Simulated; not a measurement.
# I on Rh(111): change of the work function, part 2 of 4

How does one ordered layer of I (hcp site) change the work function of Rh(111), and what dipole does each adsorbate carry?

Plane-wave DFT, PBEsol, built-in PAW (the session's first sound run).

So far, work function, upper face (eV): step 2 (the clean slab) 5.30.

## 3. The covered slab

System of this step: Rh16I (I/Rh(111)). The cell holds 17 atoms: 16 Rh and 1 I. Cell: a = 5.374 Å, b = 5.374 Å, c = 26.985 Å, α = 90.0°, β = 90.0°, γ = 60.0°. Vacuum lies along c.

The clean slab as it ended is repeated in the plane and the adsorbate is set on one face; the cell's size fixes the coverage, and the k-mesh shrinks with it to keep the sampling density about even. Adsorbate and upper layers relax, since the dipole depends on the height.

Contents of input.yaml:

```yaml
crystal:
  lattice:
    - [5.374011537, -1.0e-10, 0.0]
    - [2.6870057685, 4.6540305112, 0.0]
    - [0.0, 0.0, 26.9845996662]
  atoms:
    - { symbol: Rh, position: [0.0, 0.0, 0.3335235694] }
    - { symbol: Rh, position: [0.1666666667, 0.1666666667, 0.4148266478] }
    - { symbol: Rh, position: [0.3333333333, 0.3333333333, 0.4941320112] }
    - { symbol: Rh, position: [0.0, 0.0, 0.5734701313] }
    - { symbol: Rh, position: [0.0, 0.5, 0.3335235694] }
    - { symbol: Rh, position: [0.1666666667, 0.6666666667, 0.4148266478] }
    - { symbol: Rh, position: [0.3333333333, 0.8333333333, 0.4941320112] }
    - { symbol: Rh, position: [0.0, 0.5, 0.5734701313] }
    - { symbol: Rh, position: [0.5, 0.0, 0.3335235694] }
    - { symbol: Rh, position: [0.6666666667, 0.1666666667, 0.4148266478] }
    - { symbol: Rh, position: [0.8333333333, 0.3333333333, 0.4941320112] }
    - { symbol: Rh, position: [0.5, 0.0, 0.5734701313] }
    - { symbol: Rh, position: [0.5, 0.5, 0.3335235694] }
    - { symbol: Rh, position: [0.6666666667, 0.6666666667, 0.4148266478] }
    - { symbol: Rh, position: [0.8333333333, 0.8333333333, 0.4941320112] }
    - { symbol: Rh, position: [0.5, 0.5, 0.5734701313] }
    - { symbol: I, position: [0.3333333333, 0.3333333333, 0.6664764306] }
kpoints:
  mp_grid: { grid: [7, 7, 1] }
hamiltonian:
  xc: pbesol
scf:
  occupations: { method: fermi_dirac, width: 0.1 }
  convergence: { dr2_threshold: 1.0e-08 }
efield:
  axis: 3
  dipole_correction: true
  ramp_position: 0.97
  ramp_width: 0.06
relax:
  f_tol: 0.02
  max_steps: 60
  constraints: [{ sites: [0, 1, 4, 5, 8, 9, 12, 13] }]
output:
  bader: true
  dos: { projected: true, e_range: [-8, 4] }
  write_potential: true
  write_density: true
  volumetric_format: npy
  elf: true
```

Command:

```sh
dft run input.yaml --threads 4 --pin off --max-ram 6144MiB --backend cpu --events-out ev --progress --plain --runs-dir out
```

Numbers of over 12 decimals in the logs are rounded to 6 here.

What it wrote:

```text
[...]
Crystal: 17 atoms, lattice volume = 674.907 Å³
Basis set: ecut = 420 eV, 13081 PW (Γ), exchange–correlation on 72×72×384 points (8 copies of the dense FFT grid, shifted against one another)
Bands: 174, of which v1, the nominal top of the filled ones, is band 145 counted from 1 (144 counted from 0)
Symmetry: 6 space group operations
[...]
k-points: 8 of 49 (time reversal used)
[...]
SCF iter   1: F=—  HF=-108846.585279 eV  |F-HF|=—  |Δ(HF+E_count)|=         —  Δρ=9.28e-3  dr2=3.97e0  ethr=1.77e-3  p=0.088 e·Å  D=2.35e-2 V/Å  ΔV_dip=-0.64 eV  dr2_dipole=1.36e0  V_vac-E_F(+/−)=4.50/5.14 eV  ⟨swp⟩=8.8  Hψ=6473  notcnv=0  defer=30
[...]
SCF iter  10: F=-108846.488859 eV  HF=-108846.488859 eV  |F-HF|=6.37e-8  |Δ(HF+E_count)|=   1.12e-7  Δρ=8.95e-7  dr2=7.71e-9  ethr=3.46e-12  p=0.059 e·Å  D=1.57e-2 V/Å  ΔV_dip=-0.42 eV  dr2_dipole=1.44e-11  V_vac-E_F(+/−)=4.88/5.31 eV  ⟨swp⟩=14.8  Hψ=11035  notcnv=0
SCF 1 converged in 10 iterations: F = -108846.488859 eV  dr2 = 7.71e-9
[...]
relax step   1: F+E_penalty+E_count = -108846.48885949 eV  Δ(F+E_penalty+E_count) = +0.000e0 eV  max|allowed force component| = 1.739e0 eV/Å  Δτ_max = 0.0000 Å  (10 SCF iters, accepted)
[...]
SCF iter  10: F=-108846.820132 eV  HF=-108846.820132 eV  |F-HF|=2.17e-8  |Δ(HF+E_count)|=   1.31e-7  Δρ=5.91e-7  dr2=3.31e-9  ethr=3.46e-12  p=0.116 e·Å  D=3.12e-2 V/Å  ΔV_dip=-0.84 eV  dr2_dipole=6.03e-12  V_vac-E_F(+/−)=4.47/5.31 eV  ⟨swp⟩=16.0  Hψ=10081  notcnv=0
SCF 2 converged in 10 iterations: F = -108846.820132 eV  dr2 = 3.31e-9
relax step   2: F+E_penalty+E_count = -108846.82013158 eV  Δ(F+E_penalty+E_count) = -3.313e-1 eV  max|allowed force component| = 1.024e0 eV/Å  Δτ_max = 0.1949 Å  (10 SCF iters, accepted)
SCF iter   1: F=—  HF=-108846.947901 eV  |F-HF|=—  |Δ(HF+E_count)|=         —  Δρ=4.68e-3  dr2=4.22e-1  ethr=1.88e-3  p=0.116 e·Å  D=3.12e-2 V/Å  ΔV_dip=-0.84 eV  dr2_dipole=1.35e-1  V_vac-E_F(+/−)=4.46/5.30 eV  ⟨swp⟩=4.2  Hψ=2877  notcnv=0  defer=56
[...]
SCF iter  10: F=-108846.904773 eV  HF=-108846.904773 eV  |F-HF|=3.27e-8  |Δ(HF+E_count)|=   6.15e-8  Δρ=5.93e-7  dr2=3.87e-9  ethr=3.46e-12  p=0.157 e·Å  D=4.22e-2 V/Å  ΔV_dip=-1.14 eV  dr2_dipole=4.47e-12  V_vac-E_F(+/−)=4.16/5.30 eV  ⟨swp⟩=16.9  Hψ=10036  notcnv=0
SCF 3 converged in 10 iterations: F = -108846.904773 eV  dr2 = 3.87e-9
relax step   3: F+E_penalty+E_count = -108846.90477258 eV  Δ(F+E_penalty+E_count) = -8.464e-2 eV  max|allowed force component| = 4.236e-1 eV/Å  Δτ_max = 0.1949 Å  (10 SCF iters, accepted)
[...]
relax step   4: F+E_penalty+E_count = -108846.91473118 eV  Δ(F+E_penalty+E_count) = -9.959e-3 eV  max|allowed force component| = 1.106e-1 eV/Å  Δτ_max = 0.0272 Å  (9 SCF iters, accepted)
SCF iter   1: F=—  HF=-108846.916215 eV  |F-HF|=—  |Δ(HF+E_count)|=         —  Δρ=1.26e-3  dr2=2.88e-2  ethr=8.01e-5  p=0.148 e·Å  D=3.98e-2 V/Å  ΔV_dip=-1.07 eV  dr2_dipole=7.63e-3  V_vac-E_F(+/−)=4.23/5.30 eV  ⟨swp⟩=2.1  Hψ=2457  notcnv=0  defer=56
[...]
SCF iter   9: F=-108846.916867 eV  HF=-108846.916867 eV  |F-HF|=8.92e-9  |Δ(HF+E_count)|=   3.23e-8  Δρ=3.27e-7  dr2=1.46e-9  ethr=3.46e-12  p=0.150 e·Å  D=4.01e-2 V/Å  ΔV_dip=-1.08 eV  dr2_dipole=4.33e-11  V_vac-E_F(+/−)=4.22/5.30 eV  ⟨swp⟩=9.2  Hψ=8785  notcnv=0
SCF 5 converged in 9 iterations: F = -108846.916867 eV  dr2 = 1.46e-9
[...]
relax step   5: F+E_penalty+E_count = -108846.91686671 eV  Δ(F+E_penalty+E_count) = -2.136e-3 eV  max|allowed force component| = 4.955e-3 eV/Å  Δτ_max = 0.0121 Å  (9 SCF iters, accepted)
NSCF: frozen V_eff on 8 k-points
[...]
SCF converged after 9 iterations
Free energy (F): -108846.916867 eV
[...]
Internal energy: -108846.133386 eV  (E = F + TS)
E sigma→0 (E₀):  -108846.525126 eV
Entropy (-TS):   -0.783481 eV (-46.087 meV/atom)
Fermi energy:    4.735191 eV
Dipole field:    D = 0.040116 V/Å  (p = 0.149622 e·Å, saw-weighted, corrected)
Work function:   Φ+ = 4.2183 eV   Φ− = 5.3008 eV
[...]
--- Forces (eV/Å), atoms counted from 1 ---
  atom   1  Rh     0.00000000    -0.00000000     0.42285268
  atom   2  Rh    -0.02848255    -0.01644441    -0.50308038
  atom   3  Rh    -0.00000000    -0.00000000     0.00370500
  atom   4  Rh     0.00000000     0.00000000    -0.00032694
  atom   5  Rh     0.02406891    -0.01389619     0.44796758
  atom   6  Rh     0.00000000     0.03288881    -0.50308038
  atom   7  Rh     0.00060882    -0.00035150    -0.00243644
  atom   8  Rh     0.00429155    -0.00247773     0.00180434
  atom   9  Rh     0.00000000     0.02779238     0.44796758
  atom  10  Rh     0.02848255    -0.01644441    -0.50308038
  atom  11  Rh     0.00000000     0.00070300    -0.00243644
  atom  12  Rh     0.00000000     0.00495546     0.00180434
  atom  13  Rh    -0.02406891    -0.01389619     0.44796758
  atom  14  Rh     0.00000000     0.00000000    -0.26191637
  atom  15  Rh    -0.00060882    -0.00035150    -0.00243644
  atom  16  Rh    -0.00429155    -0.00247773     0.00180434
  atom  17  I      0.00000000     0.00000000     0.00292652
  max |Σ_I F_I| component: 6.19e-6 eV/Å
--- Band table (eV; the first three rows and the last of 8) ---
  k-point 0: bands = [... 141 lower, 5.2076, 5.2731, 5.2731, 5.2866, 5.2922, 5.2922, 5.3417, 5.4802, ... 25 higher]
  k-point 1: bands = [... 141 lower, 5.0063, 5.1001, 5.1221, 5.1573, 5.1979, 5.2111, 5.2392, 5.2981, ... 25 higher]
  k-point 2: bands = [... 141 lower, 4.5801, 4.6035, 4.6479, 4.7041, 4.7312, 4.9390, 4.9718, 5.0528, ... 25 higher]
  k-point 7: bands = [... 141 lower, 4.3070, 4.4800, 4.5037, 4.6273, 4.6531, 4.7417, 4.8156, 4.8929, ... 25 higher]
--- Relaxed structure (5 steps of the walk, 5 accepted, 0 SCFs on fresh bases) ---
  F+E_penalty+E_count = -108846.91686671 eV   max|allowed force component| = 4.955e-3 eV/Å
  atoms:
    - { symbol: Rh, position: [1.3061447348317426e-17, 1.3061447348317427e-17, 0.333524] }
    - { symbol: Rh, position: [0.166667, 0.166667, 0.414827] }
    - { symbol: Rh, position: [0.333333, 0.333333, 0.493867] }
    - { symbol: Rh, position: [1.3061447348317426e-17, 1.3061447348317427e-17, 0.572313] }
    - { symbol: Rh, position: [0.0, 0.5, 0.333524] }
    - { symbol: Rh, position: [0.166667, 0.666667, 0.414827] }
    - { symbol: Rh, position: [0.333962, 0.833019, 0.494490] }
    - { symbol: Rh, position: [-0.00437528, 0.502188, 0.574865] }
    - { symbol: Rh, position: [0.5, 1.3061447348721322e-17, 0.333524] }
    - { symbol: Rh, position: [0.666667, 0.166667, 0.414827] }
    - { symbol: Rh, position: [0.833019, 0.333962, 0.494490] }
    - { symbol: Rh, position: [0.502188, -0.00437528, 0.574865] }
    - { symbol: Rh, position: [0.500000, 0.500000, 0.333524] }
    - { symbol: Rh, position: [0.666667, 0.666667, 0.414827] }
    - { symbol: Rh, position: [0.833019, 0.833019, 0.494490] }
    - { symbol: Rh, position: [0.502188, 0.502188, 0.574865] }
    - { symbol: I, position: [0.333333, 0.333333, 0.653057] }
--- Bader charges: 17 sites ---
  site symbol  charge [e]  shift [e]
     0     Rh     -0.0551     0.0001
     1     Rh      0.0454     0.0001
     2     Rh      0.0503     0.0001
     3     Rh     -0.0141     0.0003
     4     Rh     -0.0458     0.0001
     5     Rh      0.0454     0.0001
     6     Rh      0.0344     0.0001
     7     Rh     -0.0349     0.0004
     8     Rh     -0.0458     0.0001
     9     Rh      0.0454     0.0001
    10     Rh      0.0344     0.0001
    11     Rh     -0.0349     0.0004
    12     Rh     -0.0458     0.0001
    13     Rh      0.0402     0.0000
    14     Rh      0.0343     0.0001
    15     Rh     -0.0350     0.0004
    16      I     -0.0183     0.0014
  estimated error of the sums over rays = 4.9e-4 e
```

Run time: 3 min. Hardware: 4 threads of Arm Neoverse V2, shared host; peak memory 2.9 GiB; 11 min of CPU time.

Relaxation path:

| step | energy less that of the first step (eV) | largest force component (eV/Å) |
| --- | --- | --- |
| 1 | 0.0000 | 1.7386 |
| 2 | -0.3313 | 1.0244 |
| 3 | -0.4159 | 0.4236 |
| 4 | -0.4259 | 0.1106 |
| 5 | -0.4280 | 0.0050 |

The run keeps the 6 symmetry operations that it works with, so distortions that break them were not tested.

The atoms that moved most (Å):

| atom | dx | dy | dz | length |
| --- | --- | --- | --- | --- |
| I17 | 0.000 | 0.000 | -0.362 | 0.362 |
| Rh16 | 0.018 | 0.010 | 0.038 | 0.043 |
| Rh8 | -0.018 | 0.010 | 0.038 | 0.043 |
| Rh12 | 0.000 | -0.020 | 0.038 | 0.043 |
| Rh4 | 0.000 | 0.000 | -0.031 | 0.031 |
| Rh7 | 0.003 | -0.001 | 0.010 | 0.010 |
| Rh11 | 0.000 | 0.003 | 0.010 | 0.010 |
| Rh15 | -0.003 | -0.001 | 0.010 | 0.010 |

The relaxed structure:

```cif
data_structure
_symmetry_space_group_name_H-M 'P 1'
_symmetry_Int_Tables_number 1
_cell_length_a 5.3740
_cell_length_b 5.3740
_cell_length_c 26.9846
_cell_angle_alpha 90.000
_cell_angle_beta 90.000
_cell_angle_gamma 60.000
_cell_volume 674.91
loop_
_atom_site_label
_atom_site_type_symbol
_atom_site_fract_x
_atom_site_fract_y
_atom_site_fract_z
_atom_site_occupancy
Rh1 Rh 0.00000 0.00000 0.33352 1
Rh2 Rh 0.16667 0.16667 0.41483 1
Rh3 Rh 0.33333 0.33333 0.49387 1
Rh4 Rh 0.00000 0.00000 0.57231 1
Rh5 Rh 0.00000 0.50000 0.33352 1
Rh6 Rh 0.16667 0.66667 0.41483 1
Rh7 Rh 0.33396 0.83302 0.49449 1
Rh8 Rh 0.99562 0.50219 0.57486 1
Rh9 Rh 0.50000 0.00000 0.33352 1
Rh10 Rh 0.66667 0.16667 0.41483 1
Rh11 Rh 0.83302 0.33396 0.49449 1
Rh12 Rh 0.50219 0.99562 0.57486 1
Rh13 Rh 0.50000 0.50000 0.33352 1
Rh14 Rh 0.66667 0.66667 0.41483 1
Rh15 Rh 0.83302 0.83302 0.49449 1
Rh16 Rh 0.50219 0.50219 0.57486 1
I17 I 0.33333 0.33333 0.65306 1
```

Numbers from this step:

- energy at zero smearing: -108846.5251 eV
- work function, upper face: 4.218 eV
- work function, lower face: 5.301 eV
- dipole along the normal: 0.1496 e·Å
- step between the vacuum levels: -1.083 eV

Running mean over 2.194 Å of the planar mean; the ramp of the sawtooth is left out. The electron's electrostatic potential energy less the Fermi level by z:

z (Å), electron's electrostatic potential energy less the Fermi level (eV) and a bar from the least value:
```
        4        5.3 ##############################
        5        5.3 ##############################
        6        5.2 ##############################
        7        4.3 ############################
        8       -5.5 #############
        9      -12.6 ##
       10      -13.0 #
       11      -13.2 #
       12      -13.8 
       13      -13.4 #
       14      -13.5 
       15      -13.3 #
       16      -11.9 ###
       17       -1.7 ###################
       18        1.5 ########################
       19        3.0 ##########################
       20        4.1 ############################
       21        4.2 ############################
       22        4.2 ############################
       23        4.2 ############################
```

The density of states has structure finer than the step of the table below, so its rows give means over 0.5 eV, whole bins alone (the curve runs from -8 to 1.98 eV). Peaks (eV: height): -4.06: 59.0, -2.68: 41.9, -2.56: 51.3, -2.20: 46.9, -1.53: 47.4, -0.96: 41.0, 0.45: 48.7.

Density of states against energy, zero at the Fermi level; means over each step:

| energy (eV) | density of states (states/eV a cell) |
| --- | --- |
| -7.5 | 0.616 |
| -7.0 | 1.00 |
| -6.5 | 2.09 |
| -6.0 | 10.9 |
| -5.5 | 24.7 |
| -5.0 | 23.5 |
| -4.5 | 21.8 |
| -4.0 | 22.0 |
| -3.5 | 19.2 |
| -3.0 | 31.8 |
| -2.5 | 26.6 |
| -2.0 | 25.4 |
| -1.5 | 25.6 |
| -1.0 | 24.4 |
| -0.5 | 25.5 |
| 0.0 | 22.3 |
| 0.5 | 31.7 |
| 1.0 | 8.21 |
| 1.5 | 4.10 |

Projected DOS per atom over height of the atomic layer and energy from the Fermi level. Layers: Rh4 Rh4 Rh4 Rh4 I from below.

Ten even steps from '_' (0.00 states/eV) to '@' (2.25 states/eV), each cell a mean:
```
....__..__
..__......
==------..
%%@@@@##::
##**++**..
%%++==##..
##++++##..
%%++++**..
%%====**::
@@++++##::
@@@@@@@@::
****##**--
======--++
**++++**##
++**==****
==####++==
::%%@@====
__==++::--
________..
__________
__________
__________
```
Columns: height of the atomic layer (Å) from 9 to 17.6; rows upwards: energy from the Fermi level (eV) from -7.96 to 1.95.

Valence density in the ca plane at fractional y = 0.333, with atoms of Rh and I within 0.2 Å of it. It is the smooth field of the valence electrons, not physical close to the nuclei.

Ten steps, logarithmic in the rise over the least value, from '0' (0 e/Å³) to '9' (16 e/Å³), each cell a mean:
```
23322223322357753223321000000000000000000000
12211112222479974222211000000000000000000000
12211112222489974222211000000000000000000000
23221123322367753223221000000000000000000000
34432234432234432234431100000000000000000000
45542245542222222245532111110000000000000000
34432234432234332234432233321000000000000000
23322223322367753223322357642100000000000000
12211112222479973222223489953100000000000000
12211112222589973222223589963100000000000000
23221123322367753222222367742100000000000000
34432234432234432234432233321000000000000000
45542245542222222245532122110000000000000000
34432234432233322234431110000000000000000000
```
Columns run along c (16.0 Å, from fractional 0.32 to 0.91 of the cell), rows up along a (5.4 Å). Atoms in or near the plane, at fractional coordinates: Rh at (0.49, 0.33), Rh at (0.49, 0.83), I at (0.65, 0.33).

Electrostatic potential energy in the ca plane at fractional y = 0.333, with atoms of Rh and I within 0.2 Å of it. With pseudopotentials it is smooth inside the atoms' cores, unlike the true potential.

Ten even steps from '0' (-50 eV) to '9' (9 eV), each cell a mean:
```
88889988889730148988899999999999999999999999
99999999998500006999999999999999999999999999
99999999998500006999999999999999999999999999
88899988889720038988899999999999999999999999
75679875678876689875689999999999999999999999
64478864468998899864479999999999999999999999
75578875578986789875678876689999999999999999
88889988889731148988888667668999999999999999
99999999998500017999997589967999999999999999
99999999998500006999997589967999999999999999
88899988889720048988888667658999999999999999
76679875678876689976688866679999999999999999
63478863468998899864478998999999999999999999
75578875578987789875579999999999999999999999
```
Columns run along c (16.0 Å, from fractional 0.32 to 0.91 of the cell; values clipped at the 3rd and 97th percentile), rows up along a (5.4 Å). Atoms in or near the plane, at fractional coordinates: Rh at (0.49, 0.33), Rh at (0.49, 0.83), I at (0.65, 0.33).

ELF in the ca plane at fractional y = 0.333, with atoms of Rh and I within 0.2 Å of it. It is the smooth field of the valence electrons, not physical close to the nuclei.

Ten even steps from '0' (0.00) to '9' (0.77), each cell a mean:
```
33222223333368753323332211111000000000000000
33322223333489983333332110000000000000000000
33322223333489983333332100000000000000000000
33222223333368853333332211110000000000000000
34433234433334433334432234554210000000000000
45533335542333333345532468998531000000000000
34433234433333332334433688899852000000000000
33322223333367752322225765689963100000000000
33322223333489973333236633379973100000000000
33322223333489973333236634379974100000000000
33222223333368853322235765689963100000000000
34433234433334432334423788899852000000000000
45533335542333333345532478998631000000000000
34433234433333323334432235664310000000000000
```
Columns run along c (16.0 Å, from fractional 0.32 to 0.91 of the cell), rows up along a (5.4 Å). Atoms in or near the plane, at fractional coordinates: Rh at (0.49, 0.33), Rh at (0.49, 0.83), I at (0.65, 0.33).

The relaxation took 5 steps and lowered the energy by 0.43 eV; the largest force on the free atoms ends at 0.0050 eV/Å.

By hand: a sheet of dipoles makes a step −p/(ε₀A) in the electron's potential. With e/ε₀ = 180.95 V·Å, p = 0.1496 e·Å and A = 25.01 Å², that is −180.95 × (0.1496) / 25.01 = -1.083 eV, and the two vacuum levels of the run differ by -1.083 eV.

The covered face has 4.22 eV, -1.08 eV against the clean one; the bare back face has moved by -0.03 eV, a measure of how thin the slab is.

## 4. Work function against coverage

This step: plane-wave DFT, PBEsol, built-in PAW; work function against coverage.

The runs are now put side by side.

Numbers from this step:

| Item | Value |
| --- | --- |
| work function of the clean face | 5.300 eV |
| largest change of the work function | -1.082 eV |

Work function of the covered face against coverage:

| coverage (adsorbates/nm²) | work function of the covered face (eV) |
| --- | --- |
| 0.00 | 5.30 |
| 4.00 | 4.22 |

The dipole per adsorbate comes from the change of the cell's dipole. Coverage, by row:

| coverage (1/nm²) | coverage (ML) | work function (eV) | change (eV) | dipole per adsorbate, positive end outwards (debye) | mean height of the added atoms over the highest substrate atom (Å) |
| --- | --- | --- | --- | --- | --- |
| 3.998 | 0.25 | 4.218 | -1.082 | 0.701 | 2.11 |

[end of part 2 of 4]

[Logs are printed without paths, hosts, clocks, repeated set-up lines and the standing remarks that a program may print on its own settings, such as how far it seeks lower states.]

[Hosts, paths, dates, database ids (printed as entryN), source tags and the programs' standing remarks are cut or masked in the printed files.]

[Maps of the electrostatic potential energy from the program leave out the sawtooth potential of an applied field or a dipole correction, so their vacuum need not be flat; planar profiles and work functions include it.]

[The density of states shown here was stored with 400 of the rows of the run's finer table, so its peaks can read low, often by over a quarter, or be missed, and its means over a window can be off by a tenth or more.]
